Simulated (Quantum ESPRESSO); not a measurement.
# InP (F-43m): Raman and infrared activity, part 2 of 3

Wanted: vibrational spectra of InP (F-43m) from linear and non-linear response.

Quantum ESPRESSO 8.0 development, patched; DFT LDA, scalar-relativistic, plane waves, PseudoDojo norm-conserving pseudopotentials.

So far. Step 2 (A first look): A gap of 0.48 eV opens on this mesh, so the crystal is taken as an insulator; the start stands at -1.4 GPa. Step 4 (Ground state): The cell stands at 0.0030 GPa, close enough for phonons. The relaxed cell has a = 5.823 Å (conventional setting).

The database entry behind the starting cell differs from later determinations by our own check (0.1 to 0.3 % short, probably kX units), so it need not match the best structure at ambient conditions.

**5. Zone-centre response**

At q = 0 one unit cell holds all displacements; symmetry groups them into irreducible representations that are solved one by one. The response to a field gives ε∞ and the Born charges, which polar modes need. Third-order response adds the Raman tensors.

ph.in

```
phonons
&INPUTPH
  prefix = 'x'
  outdir = './tmp'
  fildyn = 'g.dyn'
  tr2_ph = 1.0d-18
  epsil  = .true.
  lraman = .true.
  elop   = .true.
/
0.000000000000 0.000000000000 0.000000000000
```

Run with:

```console
$ OMP_NUM_THREADS=1 mpirun -n 4 ph.x -nk 4 -in ph.in > ph.out
```

The log of the run:

```text
[banners, grids, parts of the stress and lines that vanish by symmetry left out]
[banner, memory and clock lines left out]
Program PHONON v.8.0dev

     Dynamical matrices for q-points given in input
     (   1q-points):
       N         xq(1)         xq(2)         xq(3)
       1   0.000000000   0.000000000   0.000000000

     ./tmp/x.save/

     IMPORTANT: XC functional enforced from input :
     Exchange-correlation= PW
                           (   1   4   0   0   0   0   0)
     Any further DFT definition will be discarded
     Please, verify this is what you really want

     G-vector sticks info

     Reading collected, re-writing distributed wavefunctions in ./tmp/

     Number and degeneracy of irreps per q-point
       N         xq(1)         xq(2)         xq(3)   N irreps
       1   0.000000000   0.000000000   0.000000000       2
        3   3

     Calculation of q =    0.0000000   0.0000000   0.0000000

     phonons

     bravais-lattice index     =            0
     lattice parameter (alat)  =       7.7804  a.u.
     unit-cell volume          =     333.0308 (a.u.)^3
     number of atoms/cell      =            2
     number of atomic types    =            2
     kinetic-energy cut-off    =      70.0000  Ry
     charge density cut-off    =     280.0000  Ry
     convergence threshold     =      1.0E-18
     beta                      =       0.7000
     number of iterations used =            4
     Exchange-correlation= PW
                           (   1   4   0   0   0   0   0)

     celldm(1)=    7.78036  celldm(2)=    0.00000  celldm(3)=    0.00000
     celldm(4)=    0.00000  celldm(5)=    0.00000  celldm(6)=    0.00000

     crystal axes: (cart. coord. in units of alat)
               a(1) = ( -0.7071  0.0000  0.7071 )
               a(2) = (  0.0000  0.7071  0.7071 )
               a(3) = ( -0.7071  0.7071  0.0000 )

     reciprocal axes: (cart. coord. in units 2 pi/alat)
               b(1) = ( -0.7071 -0.7071  0.7071 )
               b(2) = (  0.7071  0.7071  0.7071 )
               b(3) = ( -0.7071  0.7071 -0.7071 )

     Atoms inside the unit cell:

     Cartesian axes

     site n.  atom      mass           positions (alat units)
        1  In    114.8180   tau(    1) = (    0.00000    0.00000    0.00000  )
        2  P      30.9738   tau(    2) = (   -0.35355    0.35355    0.35355  )

     Computing dynamical matrix for
                    q = (   0.0000000   0.0000000   0.0000000 )

     25 Sym.Ops. (with q -> -q+G )

     G cutoff =  429.3366  (  26301 G-vectors)     FFT grid: ( 45, 45, 45)
     number of k points=    72
                       cart. coord. in units 2pi/alat
        k(    1) = (   0.0000000   0.0000000   0.0000000), wk =   0.0011574
        k(    2) = (  -0.0589256   0.0589256  -0.0589256), wk =   0.0092593
        k(    3) = (  -0.1178511   0.1178511  -0.1178511), wk =   0.0092593
        [... further k-points left out ...]

     PseudoPot. # 1 for In read from file:
     ./pseudo/In.upf
     Pseudo is Norm-conserving + core correction, Zval = 13.0

     PseudoPot. # 2 for P  read from file:
     ./pseudo/P.upf
     Pseudo is Norm-conserving + core correction, Zval =  5.0

     Mode symmetry, T_d (-43m)  point group:

     Electric field:
     Dielectric constant
     Born effective charges as d Force / d E
     Raman tensor
     Electro-optic tensor

     Atomic displacements:
     There are    2 irreducible representations

     Representation     1      3 modes -  To be done

     Representation     2      3 modes -  To be done

     Alpha used in Ewald sum =   2.8000

     Electric Fields Calculation

     The passes end when |ddv_scf|^2 is under  6.1E-20 (on this mesh; tr2_ph alone asks  1.0E-18)

      iter #   1   av.it.:   8.6
      thresh= 1.000E-02 alpha_mix =  0.700 |ddv_scf|^2 =  1.847E-07

      [... iterations left out ...]
      iter #   9   av.it.:  16.1
      thresh= 6.665E-11 alpha_mix =  0.700 |ddv_scf|^2 =  8.248E-21

     End of electric fields calculation

          Dielectric constant in cartesian axis

          (      13.194060021      -0.000000000      -0.000000000 )
          (      -0.000000000      13.194060021      -0.000000000 )
          (      -0.000000000      -0.000000000      13.194060021 )

          Effective charges (d Force / dE) in cartesian axis without acoustic sum rule applied (asr)

           atom    1  In    Mean Z*:        2.46915
      Ex  (        2.46915       -0.00000       -0.00000 )
      Ey  (       -0.00000        2.46915        0.00000 )
      Ez  (       -0.00000        0.00000        2.46915 )
           atom    2  P     Mean Z*:       -2.49208
      Ex  (       -2.49208       -0.00000       -0.00000 )
      Ey  (       -0.00000       -2.49208        0.00000 )
      Ez  (       -0.00000       -0.00000       -2.49208 )

          Effective charges Sum: Mean:       -0.02293
             -0.02293       -0.00000       -0.00000
             -0.00000       -0.02293        0.00000
             -0.00000        0.00000       -0.02293

          Effective charges (d Force / dE) in cartesian axis with asr applied:
           atom    1  In    Mean Z*:        2.48061
      E*x (        2.48061       -0.00000       -0.00000 )
      E*y (       -0.00000        2.48061        0.00000 )
      E*z (       -0.00000        0.00000        2.48061 )
           atom    2  P     Mean Z*:       -2.48061
      E*x (       -2.48061        0.00000        0.00000 )
      E*y (        0.00000       -2.48061       -0.00000 )
      E*z (        0.00000       -0.00000       -2.48061 )

     Calling punch_plot_e
     Writing on file  drho

     Computing Pc [DH,Drho] |psi>

     Derivative coefficient:  0.001000    Threshold: 1.00E-12
     Message from routine dhdrhopsi:
     some bands at k + dk did not converge to eth_ns: the Raman tensors may be inaccurate, compare with a run at another eth_ns or dek
     Non-scf  u_k: avg # of iterations = 23.1
     Non-scf Du_k: avg # of iterations = 40.2

          Dielectric constant from finite-differences

          (      13.187967705       0.000000000      -0.000000000 )
          (       0.000000000      13.187967705       0.000000000 )
          (      -0.000000000       0.000000000      13.187967705 )

              Electro-optic tensor is defined as
            the derivative of the dielectric tensor
              with respect to one electric field
                 units are Rydberg a.u.

            to obtain the static chi^2 multiply by 1/2

            to convert to pm/Volt multiply per 2.7502

          Electro-optic tensor in cartesian axis:

          (      -0.000000000      -0.000000000      -0.000000000 )
          (      -0.000000000      -0.000000000    -327.619570309 )
          (      -0.000000000    -327.619570309      -0.000000000 )

          (      -0.000000000      -0.000000000    -327.619570309 )
          (       0.000000000      -0.000000000       0.000000000 )
          (    -327.619570309       0.000000000       0.000000000 )

          (      -0.000000000    -327.619570309      -0.000000000 )
          (    -327.619570309      -0.000000000       0.000000000 )
          (       0.000000000       0.000000000      -0.000000000 )

          Electro-optic tensor: contribution #   1

          (       0.000000000      -0.000000000      -0.000000000 )
          (      -0.000000000      -0.000000000    -326.866064662 )
          (       0.000000000    -326.866064662      -0.000000000 )

          (       0.000000000      -0.000000000    -326.866064662 )
          (       0.000000000       0.000000000      -0.000000000 )
          (    -326.866064662      -0.000000000       0.000000000 )

          (      -0.000000000    -326.866064662      -0.000000000 )
          (    -326.866064662      -0.000000000       0.000000000 )
          (       0.000000000       0.000000000       0.000000000 )

          Electro-optic tensor: contribution #   2

          (      -0.000000000      -0.000000000      -0.000000000 )
          (      -0.000000000       0.000000000      -0.753505647 )
          (      -0.000000000      -0.753505647      -0.000000000 )

          (       0.000000000       0.000000000      -0.753505647 )
          (       0.000000000       0.000000000      -0.000000000 )
          (      -0.753505647      -0.000000000       0.000000000 )

          (      -0.000000000      -0.753505647      -0.000000000 )
          (      -0.753505647      -0.000000000       0.000000000 )
          (      -0.000000000       0.000000000       0.000000000 )

     Computing Second order response

      iter #   1   av.it.:  15.5
      thresh= 1.000E-02 alpha_mix =  0.700 |ddv_scf|^2 =  5.063E-05

      [... iterations left out ...]
      iter #  14   av.it.:  17.8
      thresh= 1.445E-11 alpha_mix =  0.700 |ddv_scf|^2 =  2.238E-21

          Raman tensor (au^-1) in cartesian axis

           atom      1
          (       0.000000000       0.000000000       0.000000000 )
          (       0.000000000      -0.000000000       5.241120431 )
          (       0.000000000       5.241120431       0.000000000 )

          (      -0.000000000      -0.000000000       5.241120431 )
          (      -0.000000000      -0.000000000       0.000000000 )
          (       5.241120431      -0.000000000      -0.000000000 )

          (       0.000000000       5.241120431       0.000000000 )
          (       5.241120431      -0.000000000       0.000000000 )
          (       0.000000000       0.000000000       0.000000000 )

           atom      2
          (       0.000000000       0.000000000      -0.000000000 )
          (       0.000000000       0.000000000      -5.239788636 )
          (       0.000000000      -5.239788636       0.000000000 )

          (       0.000000000       0.000000000      -5.239788636 )
          (       0.000000000       0.000000000      -0.000000000 )
          (      -5.239788636       0.000000000      -0.000000000 )

          (       0.000000000      -5.239788636      -0.000000000 )
          (      -5.239788636       0.000000000       0.000000000 )
          (      -0.000000000      -0.000000000      -0.000000000 )

     Raman tensor (A^2)

     atom #    1    pol.  1
      0.601164688988E-14      0.579743760749E-15      0.191944281912E-13
      0.579743760749E-15     -0.579743760749E-15      0.388956446629E+02
      0.158987328658E-13      0.388956446629E+02      0.158987328658E-13
     atom #    1    pol.  2
     -0.158987328658E-13     -0.170582203873E-13      0.388956446629E+02
     -0.104668297367E-13     -0.158987328658E-13      0.158987328658E-13
[...]
atom #    1    pol.  3
[...]
atom #    2    pol.  1
[...]
atom #    2    pol.  2
[...]
atom #    2    pol.  3
[...]
-0.373568130764E-14     -0.285570934300E-14     -0.103270719583E-13

     Representation #   1 modes #   1   2   3

     Self-consistent Calculation

     The passes end when |ddv_scf|^2 is under  6.1E-20 (on this mesh; tr2_ph alone asks  1.0E-18)

      iter #   1   av.it.:   7.1
      thresh= 1.000E-02 alpha_mix =  0.700 |ddv_scf|^2 =  5.449E-08

      [... iterations left out ...]
      iter #   8   av.it.:  16.0
      thresh= 2.368E-10 alpha_mix =  0.700 |ddv_scf|^2 =  3.486E-20

     End of self-consistent calculation

     Convergence has been achieved

     Representation #   2 modes #   4   5   6

     Self-consistent Calculation

     The passes end when |ddv_scf|^2 is under  6.1E-20 (on this mesh; tr2_ph alone asks  1.0E-18)

      iter #   1   av.it.:  10.1
      thresh= 1.000E-02 alpha_mix =  0.700 |ddv_scf|^2 =  1.838E-06

      [... iterations left out ...]
      iter #  10   av.it.:  16.0
      thresh= 2.616E-11 alpha_mix =  0.700 |ddv_scf|^2 =  8.634E-22

     End of self-consistent calculation

     Convergence has been achieved

     Number of q in the star =    1
     List of q in the star:
          1   0.000000000   0.000000000   0.000000000

          Dielectric constant in cartesian axis

          (      13.194060021      -0.000000000      -0.000000000 )
          (      -0.000000000      13.194060021      -0.000000000 )
          (      -0.000000000      -0.000000000      13.194060021 )

          Effective charges (d Force / dE) in cartesian axis without acoustic sum rule applied (asr)

           atom    1  In    Mean Z*:        2.46915
      Ex  (        2.46915       -0.00000       -0.00000 )
      Ey  (       -0.00000        2.46915        0.00000 )
      Ez  (       -0.00000        0.00000        2.46915 )
           atom    2  P     Mean Z*:       -2.49208
      Ex  (       -2.49208       -0.00000       -0.00000 )
      Ey  (       -0.00000       -2.49208        0.00000 )
      Ez  (       -0.00000       -0.00000       -2.49208 )

          Effective charges Sum: Mean:       -0.02293
             -0.02293       -0.00000       -0.00000
             -0.00000       -0.02293        0.00000
             -0.00000        0.00000       -0.02293

          Effective charges (d Force / dE) in cartesian axis with asr applied:
           atom    1  In    Mean Z*:        2.48061
      E*x (        2.48061       -0.00000       -0.00000 )
      E*y (       -0.00000        2.48061        0.00000 )
      E*z (       -0.00000        0.00000        2.48061 )
           atom    2  P     Mean Z*:       -2.48061
      E*x (       -2.48061        0.00000        0.00000 )
      E*y (        0.00000       -2.48061       -0.00000 )
      E*z (        0.00000       -0.00000       -2.48061 )

     Diagonalizing the dynamical matrix

     q = (    0.000000000   0.000000000   0.000000000 )

 **************************************************************************
     freq (    1) =      -0.021882 [THz] =      -0.729900 [cm-1]
     freq (    2) =      -0.021882 [THz] =      -0.729900 [cm-1]
     freq (    3) =      -0.021882 [THz] =      -0.729900 [cm-1]
     freq (    4) =       9.119544 [THz] =     304.195253 [cm-1]
     freq (    5) =       9.119544 [THz] =     304.195253 [cm-1]
     freq (    6) =       9.119544 [THz] =     304.195253 [cm-1]
 **************************************************************************

     Mode symmetry, T_d (-43m)  point group:

     freq (   1-   3) =         -0.7  [cm-1]   --> T_2  G_15 P_4   I+R
     freq (   4-   6) =        304.2  [cm-1]   --> T_2  G_15 P_4   I+R
```

Wall time 24 min (4 MPI ranks of Intel Xeon at 2.70GHz, shared host); 1.6 h of CPU time.

Numbers from this step:

| Property | Result |
| --- | --- |
| miss of the charge sum rule | 0.02293 e |
| largest acoustic frequency at the zone centre before the sum rule | -0.73 cm⁻¹ |
| highest optical zone-centre mode (no LO-TO term) | 304.2 cm⁻¹ |
| lowest optical zone-centre mode | 304.2 cm⁻¹ |
| mean high-frequency dielectric constant | 13.19 |
| largest Born charge in size (third of the trace) | 2.492 e |

Born charge (rows field, columns displacement), before the sum rule (e), principal values of the symmetric part by kind of site:

| atom | atoms with these values | low | middle | high | mean |
| --- | --- | --- | --- | --- | --- |
| In1 | 1 | 2.47 | 2.47 | 2.47 | 2.47 |
| P2 | 1 | -2.49 | -2.49 | -2.49 | -2.49 |

In full for In1:

```
2.47 0.00 0.00
0.00 2.47 0.00
0.00 0.00 2.47
```

High-frequency dielectric tensor:

```
13.19  0.00  0.00
 0.00 13.19  0.00
 0.00  0.00 13.19
```

The acoustic modes at Γ come out as far as 0.7 cm⁻¹ from zero, where they should vanish, a small numerical error; the Born charges miss their sum rule by 0.023 e, which is fair.

**6. Zone-centre analysis**

A rigid shift of the crystal must cost nothing, but grids and finite bases break this; the acoustic sum rule is imposed before the matrix is diagonalised again. With Born charges the intensities follow, and the static dielectric tensor.

dynmat.in

```
&INPUT
  fildyn = 'g.dyn'
  asr    = 'simple'
  fileig = 'dynmat.eig'
  lperm  = .true.
/
```

Run with:

```console
$ dynmat.x -in dynmat.in > dynmat.out
```

The log of the run:

```text
[banner, memory and clock lines left out]
Program DYNMAT v.8.0dev

     Reading Dynamical Matrix from file g.dyn
     ...Force constants read
     ...epsilon and Z* read
     ...Raman cross sections read
     A direction for q was not specified:TO-LO splitting will be absent

     Polarizability (A^3 units)
     multiply by 0.197446 for Clausius-Mossotti correction (not under assume_isolated = 'mt')
        47.887955   -0.000000   -0.000000
        -0.000000   47.887955   -0.000000
        -0.000000   -0.000000   47.887955

     IR activities are in (D/A)^2/amu units
     Raman activities are in A^4/amu units
     multiply Raman by 0.001520 for Clausius-Mossotti correction (not under assume_isolated = 'mt')

# mode   [cm-1]    [THz]      IR          Raman   depol.fact
    1     -0.00   -0.0000    0.0000         0.0000    0.7500
    2     -0.00   -0.0000    0.0000         0.0000    0.7500
    3      0.00    0.0000    0.0000         0.0000    0.7500
    4    304.19    9.1195    5.8199      1301.8952    0.7500
    5    304.19    9.1195    5.8199      1301.8952    0.7500
    6    304.19    9.1195    5.8199      1301.8952    0.7500

Electronic dielectric permittivity tensor (relative, adimensional)
        13.194060   -0.000000   -0.000000
        -0.000000   13.194060   -0.000000
        -0.000000   -0.000000   13.194060

 ... with zone-center polar mode contributions
        15.912233   -0.000000   -0.000000
        -0.000000   15.912233    0.000000
        -0.000000    0.000000   15.912233
```

Wall time 0.73 s (1 thread).

This step gave:

```yaml
mean_static_dielectric_constant: 15.91
```

Unit eigenvectors of the mass-weighted matrix after the sum rule; no LO-TO term. The modes at Γ (shares of kinetic energy by element, %):

| mode | frequency (cm⁻¹) | symmetry | In % | P % |
| --- | --- | --- | --- | --- |
| 1 | 0.0 | acoustic | 79 | 21 |
| 2 | 0.0 | acoustic | 79 | 21 |
| 3 | 0.0 | acoustic | 79 | 21 |
| 4 | 304.2 | T2 | 21 | 79 |
| 5 | 304.2 | T2 | 21 | 79 |
| 6 | 304.2 | T2 | 21 | 79 |

Displacements in mode 5 (304.2 cm⁻¹), the largest set to 1:
```
In1  0.00  0.00 -0.27
P2   0.00  0.00  1.00
```

Degenerate modes summed, no LO-TO term. Infrared lines, with heights relative to the strongest:

| position (cm⁻¹) | lines merged | label | IR intensity, relative |
| --- | --- | --- | --- |
| 304 | 3 | T2 | 100 |

Degenerate modes summed. Raman lines, with heights relative to the strongest:

| position (cm⁻¹) | lines merged | label | Raman activity, relative |
| --- | --- | --- | --- |
| 304 | 3 | T2 | 100 |

Static dielectric tensor (ions relaxed, fixed cell):

```
15.91  0.00  0.00
 0.00 15.91  0.00
 0.00  0.00 15.91
```

The rule moves no optical mode by more than 0.1 cm⁻¹.

**7. Sum rules set otherwise (asr crystal)**

The rule can be imposed in more than one way; the choices should agree where the raw error is small.

dynmat.in

```
&INPUT
  fildyn = 'g.dyn'
  asr    = 'crystal'
  fileig = 'dynmat.eig'
  lperm  = .true.
/
```

Run with:

```console
$ dynmat.x -in dynmat.in > dynmat.out
```

The log of the run:

```text
[banner, memory and clock lines left out]
Program DYNMAT v.8.0dev

     Reading Dynamical Matrix from file g.dyn
     ...Force constants read
     ...epsilon and Z* read
     ...Raman cross sections read
     Acoustic Sum Rule: || Z*(ASR) - Z*(orig)|| =    2.808105E-02
     Acoustic Sum Rule: ||dyn(ASR) - dyn(orig)||=    1.139142E-05
     A direction for q was not specified:TO-LO splitting will be absent

     Polarizability (A^3 units)
     multiply by 0.197446 for Clausius-Mossotti correction (not under assume_isolated = 'mt')
        47.887955   -0.000000   -0.000000
        -0.000000   47.887955   -0.000000
        -0.000000   -0.000000   47.887955

     IR activities are in (D/A)^2/amu units
     Raman activities are in A^4/amu units
     multiply Raman by 0.001520 for Clausius-Mossotti correction (not under assume_isolated = 'mt')

# mode   [cm-1]    [THz]      IR          Raman   depol.fact
    1     -0.00   -0.0000    0.0000         0.0000    0.7500
    2     -0.00   -0.0000    0.0000         0.0000    0.7500
    3      0.00    0.0000    0.0000         0.0000    0.7500
    4    304.19    9.1195    5.8199      1301.8952    0.7500
    5    304.19    9.1195    5.8199      1301.8952    0.7500
    6    304.19    9.1195    5.8199      1301.8952    0.7500

Electronic dielectric permittivity tensor (relative, adimensional)
        13.194060   -0.000000   -0.000000
        -0.000000   13.194060   -0.000000
        -0.000000   -0.000000   13.194060

 ... with zone-center polar mode contributions
        15.912256    0.000000    0.000000
         0.000000   15.912256    0.000000
         0.000000   -0.000000   15.912256
```

Run time: 0.67 s. Hardware: 1 thread.

Zone-centre frequencies as printed; negative means imaginary. Modes:

| mode | frequency (cm⁻¹) |
| --- | --- |
| 1 | 0 |
| 2 | 0 |
| 3 | 0 |
| 4 | 304.2 |
| 5 | 304.2 |
| 6 | 304.2 |

Against the first rule no mode moves by more than 0.1 cm⁻¹.

(Part 2 of 3 ends here.)

[Host names and launcher messages were left out of these logs when they were recorded.]

[Logs are printed without paths, hosts, clocks, repeated set-up lines and the standing remarks that a program may print on its own settings, such as how far it seeks lower states.]

[Hosts, paths, dates, database ids (printed as entryN), source tags and the programs' standing remarks are cut or masked in the printed files.]
